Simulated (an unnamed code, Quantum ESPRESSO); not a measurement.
# blue phosphorene, 3 layers, AB stacking: the gap along the path at a withheld member of a series

Method. Quantum ESPRESSO 7.5, PBE, GBRV ultrasoft. Cell and atoms are relaxed without a field with a D3(BJ) correction and then held. Sawtooth field with dipole correction, 17 Å of vacuum in the starting cell, Fermi-Dirac smearing of 0.002 Ry; bands along a path at each field. The series steps the field along the normal.

```tsv
field along the normal	gap along the path (eV)
0.05 V/Å	1.015
0.1 V/Å	1.002
0.2 V/Å	0.955
0.4 V/Å	0.768
```

**Question.** What is the gap along the path at 0.3 V/Å?

**Fit.** The rows at 0.2 V/Å and 0.4 V/Å give a slope of (0.768 − (0.955))/(0.4 − (0.2)) = −0.935, so a straight line gives 0.862 eV. A parabola through these and the row at 0.1 V/Å gives 0.877 eV.

What the calculation gave: 0.877 eV. The line misses by −0.015 and the parabola by 0.000 eV. The parabola does better.

**Limits.** Ions are held; semilocal gaps are too small; in strong fields empty levels can belong to the vacuum; one stacking. Members without a usable value, or on the other side of zero field or charge, are not listed.

Measured cost of this study's runs, whether or not they are used above (PBE, P, 6 atoms), all on 4 MPI ranks of Arm Neoverse V1, shared host:

| program | run | k-mesh | cutoff | runs | wall time |
| --- | --- | --- | --- | --- | --- |
| Quantum ESPRESSO's pw.x | SCF | 12×12×1 | 40 Ry | 11 | 81 s to 3.5 min each |
| Quantum ESPRESSO's pp.x | post-processing | – | – | 11 | 0.86 to 0.87 s each |
| Quantum ESPRESSO's pw.x | bands at fixed density | – | 40 Ry | 10 | 46 to 48 s each |

Each time is that of one step. Some steps read the files of earlier runs, which need not all be listed here.

[Logs are printed without paths, hosts, clocks, repeated set-up lines and the standing remarks that a program may print on its own settings, such as how far it seeks lower states.]
